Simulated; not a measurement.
# How the conductance of NbN/AlN/TiC changes with thickness, part 2 of 6

Aim: the conductance of NbN/AlN/TiC junctions as the barrier thickens. The lower electrode is NbN rock salt(111), the upper one TiC rock salt(111); the barrier is AlN wurtzite(0001) (whole bilayers). In the first transport cell, after relaxation, the nearest pair of electrode and barrier is Nb–N at 2.52 Å, at a slant, at the lower face and C–N at 2.36 Å, along the normal, at the upper one. All share a net of side 3.125 Å, which strains the lower electrode by +0.0 %, the upper one by +2.1 % and the barrier by -0.2 %, against typed lattice constants near PBE's. The first steps treat the bulk electrodes alone.

PBE DFT, plane waves, PAW files (the session's first sound run).

So far. Step 2 (Layer spacing of the electrode, electrode NbN rock …): Little changed from the start: no atom moved by 0.005 Å and no cell edge by 0.1 %.

## (4) Relaxing the interfaces

System of this step: NbN/AlN/TiC. The cell holds 16 atoms: 6 N, 2 Nb, 4 Al, 2 C and 2 Ti. Cell: a = 3.125 Å, b = 3.125 Å, c = 34.338 Å, α = 90.0°, β = 90.0°, γ = 120.0°. Vacuum lies along c.

Tunnelling depends exponentially on distance, so the interfaces are relaxed first. A short slab in vacuum serves: only the barrier and the layers next to it are taken over, and later cells can add or drop layers in the barrier's middle. The dipole correction removes the field that unlike faces would set up across the vacuum.

The input, input.yaml:

```yaml
crystal:
  lattice:
    - [3.125, 0.0, 0.0]
    - [-1.5625, 2.7063293868, 0.0]
    - [0.0, 0.0, 34.3379649429]
  atoms:
    - { symbol: "N", position: [0.0, 0.0, 0.2329782797] }
    - { symbol: Nb, position: [0.33333333, 0.66666667, 0.2701401158] }
    - { symbol: "N", position: [0.66666667, 0.33333333, 0.3073019519] }
    - { symbol: Nb, position: [0.0, 0.0, 0.344463788] }
    - { symbol: "N", position: [0.33333333, 0.66666667, 0.3905542703] }
    - { symbol: Al, position: [0.66666667, 0.33333333, 0.4078244371] }
    - { symbol: "N", position: [0.66666667, 0.33333333, 0.4637329433] }
    - { symbol: Al, position: [0.33333333, 0.66666667, 0.4810031101] }
    - { symbol: "N", position: [0.33333333, 0.66666667, 0.5369116163] }
    - { symbol: Al, position: [0.66666667, 0.33333333, 0.5541817832] }
    - { symbol: "N", position: [0.66666667, 0.33333333, 0.6100902894] }
    - { symbol: Al, position: [0.33333333, 0.66666667, 0.6273604562] }
    - { symbol: C, position: [0.66666667, 0.33333333, 0.6593949697] }
    - { symbol: Ti, position: [0.0, 0.0, 0.6952705532] }
    - { symbol: C, position: [0.33333333, 0.66666667, 0.7311461368] }
    - { symbol: Ti, position: [0.66666667, 0.33333333, 0.7670217203] }
kpoints:
  mp_grid: { grid: [8, 8, 1] }
scf:
  occupations: { method: fermi_dirac, width: 0.1 }
  max_iter: 150
hamiltonian:
  xc: pbe
efield:
  axis: 3
  dipole_correction: true
relax:
  f_tol: 0.04
  max_steps: 60
output:
  forces: true
```

Run with:

```console
$ dft run input.yaml --threads 4 --pin off --max-ram 12288MiB --backend cpu --events-out ev --progress --plain --runs-dir out
```

Numbers of over 12 decimals in the logs are rounded to 6 here.

Log:

```text
[...]
Crystal: 16 atoms, lattice volume = 290.406 Å³
Basis set: ecut = 420 eV, 5623 PW (Γ), exchange–correlation on 48×48×480 points (8 copies of the dense FFT grid, shifted against one another)
Bands: 66, of which v1, the nominal top of the filled ones, is band 50 counted from 1 (49 counted from 0)
Symmetry: 6 space group operations
[...]
k-points: 10 of 64 (time reversal used)
[...]
SCF iter   1: F=—  HF=-19069.995000 eV  |F-HF|=—  |Δ(HF+E_count)|=         —  Δρ=6.96e-3  dr2=1.42e0  ethr=1.77e-3  p=0.120 e·Å  D=7.50e-2 V/Å  ΔV_dip=-2.57 eV  dr2_dipole=6.85e-1  V_vac-E_F(+/−)=4.41/6.98 eV  ⟨swp⟩=8.8  Hψ=3422  notcnv=0
efield: sawtooth ramp at fractional position 0.9500 (placed from the atoms, in the widest stretch of the axis that holds none; the zero of the levels goes with the place), width 0.1000; the density the first Hamiltonian is built on has a dipole p = 0.120 e·Å; the dipole correction subtracts the counter field D = 7.50e-2 V/Å, which shifts the + side's vacuum level by -2.57 eV against the − side's; the planar-averaged density in the ramp window peaks in size at 5.8e-5 e/Å³
[...]
SCF iter   2: F=—  HF=-19070.022409 eV  |F-HF|=—  |Δ(HF+E_count)|=   2.74e-2  Δρ=9.65e-3  dr2=1.40e0  ethr=1.42e-3  p=0.152 e·Å  D=9.47e-2 V/Å  ΔV_dip=-3.25 eV  dr2_dipole=9.97e-5  V_vac-E_F(+/−)=4.30/7.55 eV  ⟨swp⟩=3.7  Hψ=1064  notcnv=0  defer=7
[...]
SCF iter   7: F=-19069.927763 eV  HF=-19069.927753 eV  |F-HF|=9.98e-6  |Δ(HF+E_count)|=   2.01e-5  Δρ=6.93e-5  dr2=1.70e-5  ethr=4.00e-8  p=0.140 e·Å  D=8.75e-2 V/Å  ΔV_dip=-3.00 eV  dr2_dipole=4.67e-8  V_vac-E_F(+/−)=4.32/7.33 eV  ⟨swp⟩=4.0  Hψ=2820  notcnv=0
WARN: efield: at this solve's end the planar-averaged density reaches 1.37e-5 e/Å³ inside the ramp window [0.9209, 0.0791] (bound 1e-5 e/Å³); by the running means of the window's planes the mean density over a ramp is at most 1.07e-5 e/Å³, which is held to the bound (the quickstart, § The vacuum guard, A window that rings); the window's nearer edge stands 5.28 Å from this solve's nearest atom along the axis. Its work [...]
SCF 1 converged in 7 iterations: F = -19069.927763 eV  dr2 = 1.70e-5
[...]
relax step   1: F+E_penalty+E_count = -19069.92776295 eV  Δ(F+E_penalty+E_count) = +0.000e0 eV  max|allowed force component| = 4.742e0 eV/Å  Δτ_max = 0.0000 Å  (7 SCF iters, dr2 threshold 4.00e-5 eV, accepted)
[...]
SCF iter   1: F=—  HF=-19071.631896 eV  |F-HF|=—  |Δ(HF+E_count)|=         —  Δρ=1.58e-2  dr2=1.56e0  ethr=1.54e-3  p=0.140 e·Å  D=8.75e-2 V/Å  ΔV_dip=-3.00 eV  dr2_dipole=6.63e-1  V_vac-E_F(+/−)=4.35/7.35 eV  ⟨swp⟩=1.3  Hψ=2786  notcnv=0  defer=4
efield: sawtooth ramp at fractional position 0.9500 (handed on by an earlier solve), width 0.1000; the density the first Hamiltonian is built on has a dipole p = 0.140 e·Å; the dipole correction subtracts the counter field D = 8.75e-2 V/Å, which shifts the + side's vacuum level by -3.00 eV against the − side's; the planar-averaged density in the ramp window peaks in size at 1.5e-5 e/Å³
[...]
SCF iter   2: F=—  HF=-19071.656204 eV  |F-HF|=—  |Δ(HF+E_count)|=   2.43e-2  Δρ=1.70e-2  dr2=9.86e-1  ethr=1.54e-3  p=0.023 e·Å  D=1.46e-2 V/Å  ΔV_dip=-0.50 eV  dr2_dipole=1.47e-2  V_vac-E_F(+/−)=4.23/4.73 eV  ⟨swp⟩=3.9  Hψ=1891  notcnv=0  defer=5
[...]
SCF iter   8: F=-19071.392346 eV  HF=-19071.392365 eV  |F-HF|=1.97e-5  |Δ(HF+E_count)|=   3.15e-5  Δρ=5.44e-5  dr2=3.16e-5  ethr=9.83e-8  p=0.077 e·Å  D=4.82e-2 V/Å  ΔV_dip=-1.65 eV  dr2_dipole=5.20e-6  V_vac-E_F(+/−)=4.32/5.97 eV  ⟨swp⟩=4.4  Hψ=1971  notcnv=0
SCF 2 converged in 8 iterations: F = -19071.392346 eV  dr2 = 3.16e-5
relax step   2: F+E_penalty+E_count = -19071.39234572 eV  Δ(F+E_penalty+E_count) = -1.465e0 eV  max|allowed force component| = 1.969e0 eV/Å  Δτ_max = 0.1960 Å  (8 SCF iters, dr2 threshold 1.00e-4 eV, accepted)
SCF iter   1: F=—  HF=-19071.773448 eV  |F-HF|=—  |Δ(HF+E_count)|=         —  Δρ=1.52e-2  dr2=5.28e0  ethr=3.10e-3  p=0.077 e·Å  D=4.82e-2 V/Å  ΔV_dip=-1.65 eV  dr2_dipole=3.90e0  V_vac-E_F(+/−)=4.38/6.04 eV  ⟨swp⟩=6.2  Hψ=1857  notcnv=0  defer=5
[...]
SCF iter   7: F=-19071.608276 eV  HF=-19071.608286 eV  |F-HF|=1.03e-5  |Δ(HF+E_count)|=   1.53e-5  Δρ=7.09e-5  dr2=2.04e-5  ethr=1.00e-7  p=0.065 e·Å  D=4.04e-2 V/Å  ΔV_dip=-1.39 eV  dr2_dipole=2.38e-7  V_vac-E_F(+/−)=4.29/5.68 eV  ⟨swp⟩=3.7  Hψ=2603  notcnv=0
[...]
SCF 3 converged in 7 iterations: F = -19071.608276 eV  dr2 = 2.04e-5
relax step   3: F+E_penalty+E_count = -19071.60827623 eV  Δ(F+E_penalty+E_count) = -2.159e-1 eV  max|allowed force component| = 9.755e-1 eV/Å  Δτ_max = 0.1642 Å  (7 SCF iters, dr2 threshold 1.00e-4 eV, accepted)
[... from here on, the SCF cycles and remarks between the steps are left out ...]
relax step   4: F+E_penalty+E_count = -19071.66928830 eV  Δ(F+E_penalty+E_count) = -6.101e-2 eV  max|allowed force component| = 9.582e-1 eV/Å  Δτ_max = 0.1824 Å  (6 SCF iters, dr2 threshold 1.00e-4 eV, accepted)
relax step   5: F+E_penalty+E_count = -19071.78724787 eV  Δ(F+E_penalty+E_count) = -1.180e-1 eV  max|allowed force component| = 1.073e0 eV/Å  Δτ_max = 0.0961 Å  (7 SCF iters, dr2 threshold 1.00e-4 eV, accepted)
relax step   6: F+E_penalty+E_count = -19071.91946245 eV  Δ(F+E_penalty+E_count) = -1.322e-1 eV  max|allowed force component| = 1.045e0 eV/Å  Δτ_max = 0.1949 Å  (7 SCF iters, dr2 threshold 1.00e-4 eV, accepted)
relax step   7: F+E_penalty+E_count = -19071.97216795 eV  Δ(F+E_penalty+E_count) = -5.271e-2 eV  max|allowed force component| = 3.905e-1 eV/Å  Δτ_max = 0.1175 Å  (7 SCF iters, dr2 threshold 1.00e-4 eV, accepted)
relax step   8: F+E_penalty+E_count = -19071.94837412 eV  Δ(F+E_penalty+E_count) = +2.379e-2 eV  max|allowed force component| = 7.331e-1 eV/Å  Δτ_max = 0.1227 Å  (8 SCF iters, dr2 threshold 2.13e-5 eV, rejected (line search))
relax step   9: F+E_penalty+E_count = -19071.96401325 eV  Δ(F+E_penalty+E_count) = +8.155e-3 eV  max|allowed force component| = 4.785e-1 eV/Å  Δτ_max = 0.0446 Å  (11 SCF iters, rejected (line search))
relax step  10: F+E_penalty+E_count = -19071.98414115 eV  Δ(F+E_penalty+E_count) = -1.197e-2 eV  max|allowed force component| = 8.566e-2 eV/Å  Δτ_max = 0.0215 Å  (9 SCF iters, accepted)
relax step  11: F+E_penalty+E_count = -19071.98425862 eV  Δ(F+E_penalty+E_count) = -1.175e-4 eV  max|allowed force component| = 1.108e-1 eV/Å  Δτ_max = 0.0141 Å  (8 SCF iters, accepted)
SCF iter   1: F=—  HF=-19071.985169 eV  |F-HF|=—  |Δ(HF+E_count)|=         —  Δρ=5.35e-4  dr2=3.23e-3  ethr=4.22e-5  p=0.075 e·Å  D=4.70e-2 V/Å  ΔV_dip=-1.61 eV  dr2_dipole=6.12e-4  V_vac-E_F(+/−)=4.20/5.81 eV  ⟨swp⟩=1.9  Hψ=856  notcnv=0  defer=16
[...]
SCF iter   7: F=-19071.984738 eV  HF=-19071.984738 eV  |F-HF|=1.75e-8  |Δ(HF+E_count)|=   3.19e-8  Δρ=1.78e-6  dr2=2.87e-8  ethr=1.00e-10  p=0.075 e·Å  D=4.69e-2 V/Å  ΔV_dip=-1.61 eV  dr2_dipole=1.79e-8  V_vac-E_F(+/−)=4.20/5.81 eV  ⟨swp⟩=3.8  Hψ=2635  notcnv=0
[...]
SCF 12 converged in 7 iterations: F = -19071.984738 eV  dr2 = 2.87e-8
relax step  12: F+E_penalty+E_count = -19071.98473752 eV  Δ(F+E_penalty+E_count) = -4.789e-4 eV  max|allowed force component| = 1.210e-2 eV/Å  Δτ_max = 0.0058 Å  (7 SCF iters, accepted)
SCF converged after 7 iterations
Free energy (F): -19071.984738 eV
[...]
Internal energy: -19071.828992 eV  (E = F + TS)
E sigma→0 (E₀):  -19071.906865 eV
Entropy (-TS):   -0.155746 eV (-9.734 meV/atom)
Fermi energy:    5.665230 eV
Dipole field:    D = 0.047080 V/Å  (p = 0.075559 e·Å, saw-weighted, corrected)
Work function:   Φ+ = 4.1953 eV   Φ− = 5.8123 eV
Levels:          The Fermi level and band energies are counted from a zero that moves with the ramp; work functions are not
Vacuum region:   at the solve's end the planar-averaged density reaches 3.16e-5 e/Å³ inside the ramp window [0.9209, 0.0791] (bound 1e-5 e/Å³); by the running means of the window's planes the mean density over a ramp is at most 2.76e-5 e/Å³, which is held to the bound (the quickstart, § The vacuum guard, A window that rings)
[...]
--- Forces (eV/Å), atoms counted from 1 ---
  atom   1  N     -0.00000000     0.00000000    -0.00025617
  atom   2  Nb     0.00000000     0.00000000    -0.00125569
  atom   3  N      0.00000000    -0.00000000     0.00028709
  atom   4  Nb    -0.00000000     0.00000000    -0.00061760
  atom   5  N      0.00000000    -0.00000000     0.00258265
  atom   6  Al     0.00000000     0.00000000    -0.00796395
  atom   7  N      0.00000000     0.00000000     0.01039194
  atom   8  Al     0.00000000    -0.00000000    -0.00594199
  atom   9  N      0.00000000     0.00000000     0.00079262
  atom  10  Al     0.00000000     0.00000000     0.00459555
  atom  11  N      0.00000000     0.00000000    -0.01211316
  atom  12  Al    -0.00000000    -0.00000000     0.00535674
  atom  13  C      0.00000000     0.00000000    -0.00331718
  atom  14  Ti     0.00000000     0.00000000     0.00142927
  atom  15  C      0.00000000    -0.00000000     0.00279057
  atom  16  Ti     0.00000000     0.00000000     0.00310030
  max |Σ_I F_I| component: 1.39e-4 eV/Å
--- Relaxed structure (12 steps of the walk, 10 accepted, 0 SCFs on fresh bases) ---
  F+E_penalty+E_count = -19071.98473752 eV   max|allowed force component| = 1.210e-2 eV/Å
  atoms:
    - { symbol: N, position: [-1.891134624104904e-17, 1.58138300251721e-17, 0.232176] }
    - { symbol: Nb, position: [0.333333, 0.666667, 0.258568] }
    - { symbol: N, position: [0.666667, 0.333333, 0.297761] }
    - { symbol: Nb, position: [-2.8813139742424485e-17, 1.1377643596172127e-17, 0.334213] }
    - { symbol: N, position: [0.333333, 0.666667, 0.385343] }
    - { symbol: Al, position: [0.666667, 0.333333, 0.405305] }
    - { symbol: N, position: [0.666667, 0.333333, 0.459726] }
    - { symbol: Al, position: [0.333333, 0.666667, 0.478990] }
    - { symbol: N, position: [0.333333, 0.666667, 0.533480] }
    - { symbol: Al, position: [0.666667, 0.333333, 0.552808] }
    - { symbol: N, position: [0.666667, 0.333333, 0.607289] }
    - { symbol: Al, position: [0.333333, 0.666667, 0.630440] }
    - { symbol: C, position: [0.666667, 0.333333, 0.675964] }
    - { symbol: Ti, position: [-8.35524078993231e-18, 2.0543160296384436e-17, 0.704540] }
    - { symbol: C, position: [0.333333, 0.666667, 0.748218] }
    - { symbol: Ti, position: [0.666667, 0.333333, 0.774556] }
```

Elapsed: 93 s, on 4 threads of Arm Neoverse N1, shared host; peak memory 0.87 GiB; 6 min of CPU time.

Relaxation path:

```csv
step,energy less that of the first step (eV),largest force component (eV/Å)
1,0.0000,4.7418
2,-1.4646,1.9695
3,-1.6805,0.9755
4,-1.7415,0.9582
5,-1.8595,1.0728
6,-1.9917,1.0446
7,-2.0444,0.3905
8,-2.0206,0.7331
9,-2.0363,0.4785
10,-2.0564,0.0857
11,-2.0565,0.1108
12,-2.0570,0.0121
```

Relaxation steps 8, 9 were tried and not accepted.

The run keeps the 6 symmetry operations that it works with, so distortions that break them were not tested.

The atoms that moved most (Å):

```csv
atom,dx,dy,dz,length
C15,0.000,0.000,0.586,0.586
C13,0.000,0.000,0.569,0.569
Nb2,0.000,0.000,-0.397,0.397
Nb4,0.000,0.000,-0.352,0.352
N3,0.000,0.000,-0.328,0.328
Ti14,0.000,0.000,0.318,0.318
Ti16,0.000,0.000,0.259,0.259
N5,0.000,0.000,-0.179,0.179
```

This step gave:

```yaml
free_energy: -19071.9847 eV
fermi_energy: 5.665 eV
```

The largest force component on a free atom ends at 0.012 eV/Å. At one or more of this run's solves the program warned of density in the dipole ramp over its bound, where dipole, forces and levels can be off.

[end of part 2 of 6]

[Logs are printed without paths, hosts, clocks, repeated set-up lines and the standing remarks that a program may print on its own settings, such as how far it seeks lower states.]

[Hosts, paths, dates, database ids (printed as entryN), source tags and the programs' standing remarks are cut or masked in the printed files.]
